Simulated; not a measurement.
# The 1T-PtSSe bilayer (AA) between two gates

Aim: charge, voltage and capacitance of the 1T-PtSSe bilayer (AA) in a field-effect set-up.

Calculated with an electronic-structure code; plane-wave DFT, PBE-D3(BJ), built-in PAW, in the first sound run; inputs show where later runs differ.

### Step 1. Starting point

The cell holds 6 atoms: 2 Se, 2 Pt and 2 S. Cell: a = 3.660 Å, b = 3.660 Å, c = 45.595 Å, α = 90.0°, β = 90.0°, γ = 120.0°. Regions: layer 1: 1T-PtSSe, 3 atoms (1 Se, 1 Pt and 1 S); layer 2: 1T-PtSSe, 3 atoms (1 Se, 1 Pt and 1 S). Vacuum lies along c.

### Step 2. Relaxation

The starting cell is a guess, so the in-plane lattice and the atoms are relaxed first, with the slab cut off from its images along the normal.

File input.yaml:

```yaml
crystal:
  lattice:
    - [3.66, 0.0, 0.0]
    - [-1.83, 3.1696529779, 0.0]
    - [0.0, 0.0, 45.5948152947]
  atoms:
    - { symbol: Se, position: [0.6666666667, 0.3333333333, 0.4200038947] }
    - { symbol: Pt, position: [0.0, 0.0, 0.4469363529] }
    - { symbol: S, position: [0.3333333333, 0.6666666667, 0.4665532147] }
    - { symbol: Se, position: [0.6666666667, 0.3333333333, 0.5334467853] }
    - { symbol: Pt, position: [0.0, 0.0, 0.5603792435] }
    - { symbol: S, position: [0.3333333333, 0.6666666667, 0.5799961053] }
  periodic: [true, true, false]
kpoints:
  mp_grid: { grid: [12, 12, 1] }
hamiltonian:
  xc: pbe
  dispersion: d3bj
scf:
  occupations: { method: fermi_dirac, width: 0.05 }
  convergence: { dr2_threshold: 1.0e-09 }
relax:
  f_tol: 0.004
  max_steps: 90
  cell: {}
output:
  write_potential: true
  write_density: true
  volumetric_format: npy
```

Launch:

```sh
> dft run input.yaml --threads 4 --pin off --max-ram 12288MiB --backend cpu --events-out ev --progress --plain --runs-dir out
```

Numbers of over 12 decimals in the logs are rounded to 6 here.

The log of the run:

```text
Warning: relax.cell: scf.convergence.dr2_threshold = 1e-9 eV is looser than the 2.00594672303e-10 eV advised for a relaxation that steers and ends on the stress (1e-10 eV for each atom of the cell: 6, times the square of relax.cell.stress_2d_tol = 0.05 N/m over 17.3 Å (the atoms' height at the walk's start and 5 Å past either face), 2.891e-2 GPa, over a crystal's default 0.05). What an SCF threshold leaves in a stress goes as its square root, and in the free energy as the threshold itself, and one threshold admits the most on a small cell: [figures from the program's tests cut] Set scf.convergence.dr2_threshold to 2.00594672303e-10 eV or tighter. [rest of the remark cut]
Engine: dft, x86_64-unknown-linux-gnu
Pseudopotentials: kind: paw
Pseudopotential: Se, paw, valence charge 16, recommended cutoff 420 eV (normal), Se.paw
Pseudopotential: Pt, paw, valence charge 18, recommended cutoff 420 eV (normal), Pt.paw
Pseudopotential: S, paw, valence charge 6, recommended cutoff 420 eV (normal), S.paw
Functional definition: PBE
  parameter kappa = 0.804
  parameter beta = 0.066725
  exchange = pbe_x(kappa = kappa, mu = beta*pi^2/3)
  correlation = pbe_c(beta = beta)
Crystal: 6 atoms, lattice volume = 528.942 Å³
Basis set: ecut = 420 eV, 10257 PW (Γ), exchange–correlation on 50×50×640 points (8 copies of the dense FFT grid, shifted against one another)
Bands: 48, of which v1, the nominal top of the filled ones, is band 40 counted from 1 (39 counted from 0)
Symmetry: 6 space group operations
Space group: P3m1 (ITA 156), of the structure as read, at distance tolerance 8.1e-5 Å
k-points: 19 of 144 (time reversal used)
Non-local potential: Se, projectors of the file, l = 0: 2, l = 1: 2, l = 2: 3, l = 3: 1
Non-local potential: Pt, projectors of the file, l = 0: 3, l = 1: 2, l = 2: 2, l = 3: 1
Non-local potential: S, projectors of the file, l = 0: 2, l = 1: 2, l = 2: 2
PAW form: soft (Blöchl's): semilocal exchange-correlation on the pseudo side does not see the compensation charge
PAW one-centre angular grid: Se, 590 points (default); XC on 64 Gauss nodes
PAW one-centre angular grid: Pt, 590 points (default); XC on 64 Gauss nodes
PAW one-centre angular grid: S, 110 points (default); XC on 64 Gauss nodes
Initial density: superposition of atomic densities (neutral atoms: chi_scale 0, normalization atom), corrected by the library's trained network
Initial wavefunctions: pseudopotential atomic-orbital guess
Functional: x = pbe(κ = 0.804, μ = 0.219515), c = pbe(β = 0.066725)
SCF iter   1: F=—  HF=-37791.367438 eV  |F-HF|=—  |Δ(HF+E_count)|=         —  Δρ=2.41e-3  dr2=1.57e-1  ethr=1.77e-3  ⟨swp⟩=17.5  Hψ=6357  notcnv=0
preconditioner: auto → Resta (q_TF=auto, 1.991 Å⁻¹)  ε∞=2.2  [insulator: Δε(μ)=0.817 eV  Ē_g=9.759 eV  σ=0.050 eV  W_gap=1.00  n_scr=46 (ndim 8)  ℏωp=10.7 eV  f_vac=0.763  D(μ)=0.00/eV (n_scr^D=0)  ε∞_Penn≈2.2  vacuum switching on, ρ_ref=6.9e-3 e/Å³]
SCF iter   2: F=—  HF=-37791.387197 eV  |F-HF|=—  |Δ(HF+E_count)|=   1.98e-2  Δρ=2.70e-3  dr2=7.36e-1  ethr=1.96e-4  ⟨swp⟩=5.3  Hψ=2216  notcnv=0  defer=32  recentre
preconditioner: auto → LDOS  [insulator: Δε(μ)=0.152 eV  Ē_g=9.623 eV  σ=0.050 eV  W_gap=0.60  n_scr=46 (ndim 8)  ℏωp=10.7 eV  f_vac=0.763  D(μ)=0.73/eV (n_scr^D=6)  ε∞_Penn≈2.2  β→1.0]
SCF iter   3: F=—  HF=-37791.357455 eV  |F-HF|=—  |Δ(HF+E_count)|=   2.97e-2  Δρ=1.59e-3  dr2=7.00e-2  ethr=1.96e-4  ⟨swp⟩=5.0  Hψ=1808  notcnv=0  defer=32
SCF iter   4: F=—  HF=-37791.351150 eV  |F-HF|=—  |Δ(HF+E_count)|=   6.30e-3  Δρ=6.09e-4  dr2=1.36e-2  ethr=8.75e-5  ⟨swp⟩=3.0  Hψ=1437  notcnv=0  defer=33
SCF iter   5: F=—  HF=-37791.350018 eV  |F-HF|=—  |Δ(HF+E_count)|=   1.13e-3  Δρ=2.79e-4  dr2=1.25e-3  ethr=1.70e-5  ⟨swp⟩=2.8  Hψ=1471  notcnv=0  defer=33
SCF iter   6: F=—  HF=-37791.350081 eV  |F-HF|=—  |Δ(HF+E_count)|=   6.31e-5  Δρ=1.21e-4  dr2=1.74e-4  ethr=1.56e-6  ⟨swp⟩=3.1  Hψ=1651  notcnv=0  defer=33
SCF iter   7: F=—  HF=-37791.350082 eV  |F-HF|=—  |Δ(HF+E_count)|=   1.26e-6  Δρ=4.40e-5  dr2=2.28e-5  ethr=2.17e-7  ⟨swp⟩=3.0  Hψ=1726  notcnv=0  defer=33
SCF iter   8: F=—  HF=-37791.350051 eV  |F-HF|=—  |Δ(HF+E_count)|=   3.15e-5  Δρ=1.74e-5  dr2=2.04e-6  ethr=2.85e-8  ⟨swp⟩=3.0  Hψ=1602  notcnv=0  defer=33
SCF iter   9: F=—  HF=-37791.350175 eV  |F-HF|=—  |Δ(HF+E_count)|=   1.24e-4  Δρ=5.06e-6  dr2=3.80e-7  ethr=2.55e-9  ⟨swp⟩=3.1  Hψ=1813  notcnv=0  defer=33
SCF iter  10: F=—  HF=-37791.350175 eV  |F-HF|=—  |Δ(HF+E_count)|=   1.48e-8  Δρ=2.14e-6  dr2=4.14e-8  ethr=4.75e-10  ⟨swp⟩=3.0  Hψ=1631  notcnv=0  defer=33
SCF iter  11: F=—  HF=-37791.350175 eV  |F-HF|=—  |Δ(HF+E_count)|=   7.20e-9  Δρ=6.23e-7  dr2=2.92e-9  ethr=5.18e-11  ⟨swp⟩=3.1  Hψ=1786  notcnv=0  defer=33
SCF iter  12: F=-37791.350175 eV  HF=-37791.350175 eV  |F-HF|=1.53e-9  |Δ(HF+E_count)|=   5.31e-9  Δρ=2.02e-7  dr2=5.92e-10  ethr=1.25e-12  ⟨swp⟩=12.2  Hψ=7251  notcnv=0
SCF 1 converged in 12 iterations: F = -37791.350175 eV  dr2 = 5.92e-10
  greatest PAW one-centre occupation: 1.000 electrons in one spin orbital (limit 2), on the Pt atom at site 4 (counted from 0), in its partial waves of l = 0
relax step   1: F+E_penalty+E_count = -37791.35017510 eV  Δ(F+E_penalty+E_count) = +0.000e0 eV  max|allowed force component| = 3.574e0 eV/Å  Δτ_max = 0.0000 Å  P = +15.719 N/m  Ω = 528.942 Å³  fix = [c, alpha, beta]  reactions: c +0.000 N/m  (12 SCF iters, accepted)
Crystal: 6 atoms, lattice volume = 533.542 Å³
Basis set: ecut = 420 eV, 10425 PW (Γ), exchange–correlation on 50×50×640 points (8 copies of the dense FFT grid, shifted against one another)
Initial density: handed on by an earlier stage of this run
Initial wavefunctions: those handed on with the density
iter 1 solved again at ethr=2.48e-4 eV; its pass at ethr=3.10e-3 eV (dr2=1.98e-1 eV) is discarded
SCF iter   1: F=—  HF=-37792.566887 eV  |F-HF|=—  |Δ(HF+E_count)|=         —  Δρ=7.69e-3  dr2=2.02e-1  ethr=2.48e-4  ⟨swp⟩=3.3  Hψ=5944  notcnv=0
preconditioner: auto → Resta (q_TF=auto, 1.989 Å⁻¹)  ε∞=2.4  [insulator: Δε(μ)=0.512 eV  Ē_g=9.123 eV  σ=0.050 eV  W_gap=0.99  n_scr=46 (ndim 8)  ℏωp=10.7 eV  f_vac=0.756  D(μ)=0.02/eV (n_scr^D=0)  ε∞_Penn≈2.4  vacuum switching on, ρ_ref=6.0e-3 e/Å³]
SCF iter   2: F=—  HF=-37792.565343 eV  |F-HF|=—  |Δ(HF+E_count)|=   1.54e-3  Δρ=4.57e-3  dr2=4.28e-1  ethr=2.48e-4  ⟨swp⟩=4.6  Hψ=2126  notcnv=0  defer=18
SCF iter   3: F=—  HF=-37792.549109 eV  |F-HF|=—  |Δ(HF+E_count)|=   1.62e-2  Δρ=3.41e-3  dr2=2.43e-1  ethr=2.48e-4  ⟨swp⟩=4.3  Hψ=1707  notcnv=0  defer=29
[...]
SCF iter  10: F=—  HF=-37792.616727 eV  |F-HF|=—  |Δ(HF+E_count)|=   2.72e-6  Δρ=9.28e-6  dr2=5.56e-7  ethr=2.93e-8  ⟨swp⟩=2.9  Hψ=1411  notcnv=0  defer=31
SCF iter  11: F=—  HF=-37792.616847 eV  |F-HF|=—  |Δ(HF+E_count)|=   1.20e-4  Δρ=3.52e-6  dr2=1.04e-7  ethr=6.95e-10  ⟨swp⟩=3.3  Hψ=2052  notcnv=0  defer=31
SCF iter  12: F=—  HF=-37792.616847 eV  |F-HF|=—  |Δ(HF+E_count)|=   4.20e-8  Δρ=2.10e-6  dr2=1.10e-7  ethr=1.29e-10  ⟨swp⟩=3.3  Hψ=1756  notcnv=0  defer=31
SCF iter  13: F=—  HF=-37792.616847 eV  |F-HF|=—  |Δ(HF+E_count)|=   1.20e-8  Δρ=1.20e-6  dr2=2.76e-8  ethr=1.29e-10  ⟨swp⟩=2.1  Hψ=1113  notcnv=0  defer=31
SCF iter  14: F=—  HF=-37792.616847 eV  |F-HF|=—  |Δ(HF+E_count)|=   4.07e-9  Δρ=4.45e-7  dr2=3.45e-9  ethr=3.45e-11  ⟨swp⟩=2.1  Hψ=1223  notcnv=0  defer=31
SCF iter  15: F=—  HF=-37792.616847 eV  |F-HF|=—  |Δ(HF+E_count)|=   1.29e-9  Δρ=2.20e-7  dr2=1.06e-9  ethr=1.25e-12  ⟨swp⟩=11.1  Hψ=6501  notcnv=0
SCF iter  16: F=-37792.616847 eV  HF=-37792.616847 eV  |F-HF|=7.20e-10  |Δ(HF+E_count)|=  7.13e-10  Δρ=8.10e-8  dr2=5.87e-11  ethr=1.25e-12  ⟨swp⟩=9.0  Hψ=5277  notcnv=0
SCF 3 converged in 16 iterations: F = -37792.616847 eV  dr2 = 5.87e-11
relax step   3: F+E_penalty+E_count = -37792.61684678 eV  Δ(F+E_penalty+E_count) = -8.173e-2 eV  max|allowed force component| = 2.100e-1 eV/Å  Δτ_max = 0.1914 Å  P = +0.326 N/m  Ω = 521.186 Å³  energy of the carried Pulay correction = +4.068e-4 eV  fix = [c, alpha, beta]  reactions: c +0.000 N/m  (16 SCF iters, accepted)
[...]
relax step   4: F+E_penalty+E_count = -37792.62056617 eV  Δ(F+E_penalty+E_count) = -3.719e-3 eV  max|allowed force component| = 8.210e-2 eV/Å  Δτ_max = 0.0215 Å  P = +0.074 N/m  Ω = 524.181 Å³  energy of the carried Pulay correction = +2.490e-4 eV  fix = [c, alpha, beta]  reactions: c +0.000 N/m  (10 SCF iters, accepted)
[...]
relax step   5: F+E_penalty+E_count = -37792.62089705 eV  Δ(F+E_penalty+E_count) = -3.309e-4 eV  max|allowed force component| = 3.206e-3 eV/Å  Δτ_max = 0.0103 Å  P = +0.003 N/m  Ω = 524.979 Å³  energy of the carried Pulay correction = +2.071e-4 eV  fix = [c, alpha, beta]  reactions: c +0.000 N/m  (10 SCF iters, accepted)
[...]
relax step   6: F+E_penalty+E_count = -37792.62091305 eV  Δ(F+E_penalty+E_count) = -1.600e-5 eV  max|allowed force component| = 2.193e-3 eV/Å  Δτ_max = 0.0062 Å  P = +0.013 N/m  Ω = 525.079 Å³  energy of the carried Pulay correction = +2.018e-4 eV  fix = [c, alpha, beta]  reactions: c +0.000 N/m  (9 SCF iters, accepted)
Initial wavefunctions: pseudopotential atomic-orbital guess (no wavefunctions were taken with the density)
iter 1 solved again at ethr=1.00e-7 eV; its pass at ethr=3.10e-3 eV (dr2=8.02e-5 eV) is discarded
SCF iter   1: F=—  HF=-37792.620532 eV  |F-HF|=—  |Δ(HF+E_count)|=         —  Δρ=6.69e-6  dr2=4.03e-8  ethr=1.00e-7  ⟨swp⟩=6.3  Hψ=10431  notcnv=0
preconditioner: auto → LDOS  [insulator: Δε(μ)=0.386 eV  Ē_g=9.137 eV  σ=0.050 eV  W_gap=0.96  n_scr=34 (ndim 8)  ℏωp=10.7 eV  f_vac=0.761  D(μ)=0.08/eV (n_scr^D=2)  ε∞_Penn≈2.4  β→1.0]
SCF iter   2: F=—  HF=-37792.620742 eV  |F-HF|=—  |Δ(HF+E_count)|=   2.10e-4  Δρ=1.63e-6  dr2=1.41e-8  ethr=5.04e-11  ⟨swp⟩=4.7  Hψ=2997  notcnv=0
SCF iter   3: F=—  HF=-37792.620742 eV  |F-HF|=—  |Δ(HF+E_count)|=   3.16e-9  Δρ=6.85e-7  dr2=9.46e-9  ethr=1.76e-11  ⟨swp⟩=3.0  Hψ=1917  notcnv=0
SCF iter   4: F=—  HF=-37792.620742 eV  |F-HF|=—  |Δ(HF+E_count)|=  7.57e-10  Δρ=3.03e-7  dr2=2.13e-9  ethr=1.18e-11  ⟨swp⟩=2.9  Hψ=1475  notcnv=0
SCF iter   5: F=-37792.620742 eV  HF=-37792.620742 eV  |F-HF|=2.18e-11  |Δ(HF+E_count)|=  2.69e-10  Δρ=1.40e-7  dr2=1.42e-10  ethr=1.25e-12  ⟨swp⟩=18.1  Hψ=7329  notcnv=0
SCF 7 converged in 5 iterations: F = -37792.620742 eV  dr2 = 1.42e-10
relax step   7: F+E_penalty+E_count = -37792.62074174 eV  Δ(F+E_penalty+E_count) = +1.713e-4 eV  max|allowed force component| = 2.162e-3 eV/Å  Δτ_max = 0.0000 Å  P = +0.007 N/m  Ω = 525.079 Å³  fix = [c, alpha, beta]  reactions: c +0.000 N/m  stress off target by 7.08e-3 N/m on what of the cell is left free  SCF on the basis re-selected at this cell (its energy is not comparable with the rows above)  (5 SCF iters)
basis re-selected at this cell: Δ(F+E_penalty+E_count) = +1.713e-4 eV, ΔP = -0.006 N/m vs the last step (what re-selecting the basis moved, of the pressure what is left beyond the Pulay correction that the steps carried, after the strain that the cell walked since its last selection, with what the two solves' SCF thresholds leave and, on support functions, any second-order correction that the steps lacked; it is no m [...]
WARN: The output density's exchange-correlation potential varies sharply where the density is thin. Do not read a vacuum level from v_tot or v_xc, or from such a field of the output density. On a cell that repeats whose density bears no net charge and no dipole along the vacuum's axis use v_es (v_loc + v_h of the components); under efield.dipole_correction with no amplitude use v_es + v_field, which holds any externa [...]
SCF converged after 5 iterations
Free energy (F): -37792.620742 eV
Harris-Foulkes:  -37792.620742 eV  (|F-HF|=2.18e-11)
Internal energy: -37792.619616 eV  (E = F + TS)
E sigma→0 (E₀):  -37792.620179 eV
Entropy (-TS):   -0.001125 eV (-0.188 meV/atom)
Fermi energy:    -4.966451 eV
--- Per-component energies (eV) ---
  E_band       = -2667.367988
  E_kinetic    = 1723.932877
  E_local      = -430973.111597  (includes V_loc(G=0)·N_el)
  E_nonlocal   = -735.385283
  E_hartree    = 214222.389941
  E_xc         = -926.156848
  E_vxc        = -976.942436  (∫ρ·V_xc dr)
  E_paw        = -23931.576170  (= ΣΔE_a)
  E_vpaw       = -150.639536  (= ΣTr[D̂ρ^β])
  E_aug_tail   = -0.000778  (compensation charges beyond the density's cutoff)
  E_ewald      = 202829.516113
  E_disp       = -2.227871  (pairwise vdW)
  E_smearing   = -0.001125  (= −TS)
  E_closure    = 0.000000  (closes the sum)
  Σ components = -37792.620742   (vs F -37792.620742, Δ=0.00e0)
--- Forces (eV/Å), atoms counted from 1 ---
  atom   1  Se    -0.00000000     0.00000000    -0.00094189
  atom   2  Pt     0.00000000    -0.00000000     0.00037703
  atom   3  S     -0.00000000     0.00000000    -0.00141984
  atom   4  Se    -0.00000000     0.00000000     0.00216232
  atom   5  Pt    -0.00000000    -0.00000000     0.00049630
  atom   6  S     -0.00000000     0.00000000    -0.00067049
  max |Σ_I F_I| component: 3.42e-6 eV/Å
--- 2D stress c σ (N/m, compression-positive) ---
        0.007076      -0.000000      -0.000000
        0.000000       0.007076       0.000000
       -0.000000       0.000000       0.000000
  P = ½ c Tr σ = 0.0071 N/m
--- Band table (eV; the first three rows and the last of 19) ---
  k-point 0: bands = [... 36 lower, -6.5226, -6.0359, -6.0359, -5.4026, -3.3573, -3.3573, -2.7025, -2.7025, ... 4 higher]
  k-point 1: bands = [... 36 lower, -6.4994, -6.0119, -5.9614, -5.1769, -3.7639, -3.4857, -3.1437, -2.7940, ... 4 higher]
  k-point 2: bands = [... 36 lower, -6.5294, -6.0287, -5.9228, -5.4190, -4.2066, -3.7533, -3.7160, -2.9732, ... 4 higher]
  k-point 18: bands = [... 36 lower, -7.3308, -7.1859, -6.8543, -6.5172, -4.7909, -4.2587, -3.5556, -3.2202, ... 4 higher]
  the weakly bound empty levels are not read free of the cell's end (no_gap_told)
--- Relaxed structure (6 steps of the walk, 6 accepted, 1 SCFs on fresh bases) ---
  F+E_penalty+E_count = -37792.62074174 eV   max|allowed force component| = 2.162e-3 eV/Å   (the final SCF, on the basis selected at the relaxed cell)
  cell:  # Å, volume = 525.0793 Å³
    - [3.646611, 0, 0]
    - [-1.823305, 3.158058, 0]
    - [0, 0, 45.5948152947]
  atoms:
    - { symbol: Se, position: [0.666667, 0.333333, 0.419574] }
    - { symbol: Pt, position: [0, 0, 0.449210] }
    - { symbol: S, position: [0.333333, 0.666667, 0.475292] }
    - { symbol: Se, position: [0.666667, 0.333333, 0.526306] }
    - { symbol: Pt, position: [0, 0, 0.555131] }
    - { symbol: S, position: [0.333333, 0.666667, 0.581803] }
```

It took 70 s on 4 threads of Intel Xeon Gold 6455B (Sapphire Rapids), shared host; peak memory 1.2 GiB; 4.4 min of CPU time.

The steps of the relaxation:

```tsv
step	energy less that of the first step (eV)	largest force component (eV/Å)	volume (Å³)
1	0.0000	3.5743	528.94
2	-1.1849	0.6950	533.54
3	-1.2667	0.2100	521.19
4	-1.2704	0.0821	524.18
5	-1.2707	0.0032	524.98
6	-1.2707	0.0022	525.08
7*	-1.2706	0.0022	525.08
```

Relaxation steps marked * repeat the geometry before them on a plane-wave basis chosen anew for their cell, so energy and pressure can jump there.

Forces are held to the 6 operations that the run works with; a distortion that breaks them can't arise in this run.

```tsv
cell as run	before	after	change
a (Å)	3.660	3.647	-0.4 %
b (Å)	3.660	3.647	-0.4 %
```

The atoms that moved most (Å, along periodic axes as changes of fractional coordinates times the final cell, across vacuum about the mean position):

```tsv
atom	dx	dy	dz	length
S3	0.000	0.000	0.398	0.398
Se4	0.000	0.000	-0.326	0.326
Pt5	0.000	0.000	-0.239	0.239
Pt2	0.000	0.000	0.104	0.104
S6	0.000	0.000	0.082	0.082
Se1	0.000	0.000	-0.020	0.020
```

The relaxed structure:

```xyz
6
Lattice="3.6466 0.0000 0.0000 -1.8233 3.1581 0.0000 0.0000 0.0000 45.5948" Properties=species:S:1:pos:R:3
Se    1.8233    1.0527   19.1304
Pt    0.0000    0.0000   20.4817
S     0.0000    2.1054   21.6708
Se    1.8233    1.0527   23.9968
Pt    0.0000    0.0000   25.3111
S     0.0000    2.1054   26.5272
```

Numbers from this step:

```yaml
energy_at_zero_smearing: -37792.6202 eV
```

The lattice constant a goes from 3.660 to 3.647 Å.

[end of part 1 of 3]

[Logs are printed without paths, hosts, clocks, repeated set-up lines and the standing remarks that a program may print on its own settings, such as how far it seeks lower states.]

[Hosts, paths, dates, database ids (printed as entryN), source tags and the programs' standing remarks are cut or masked in the printed files.]

[Maps of the electrostatic potential energy from the program leave out the sawtooth potential of an applied field or a dipole correction, so their vacuum need not be flat; planar profiles and work functions include it.]
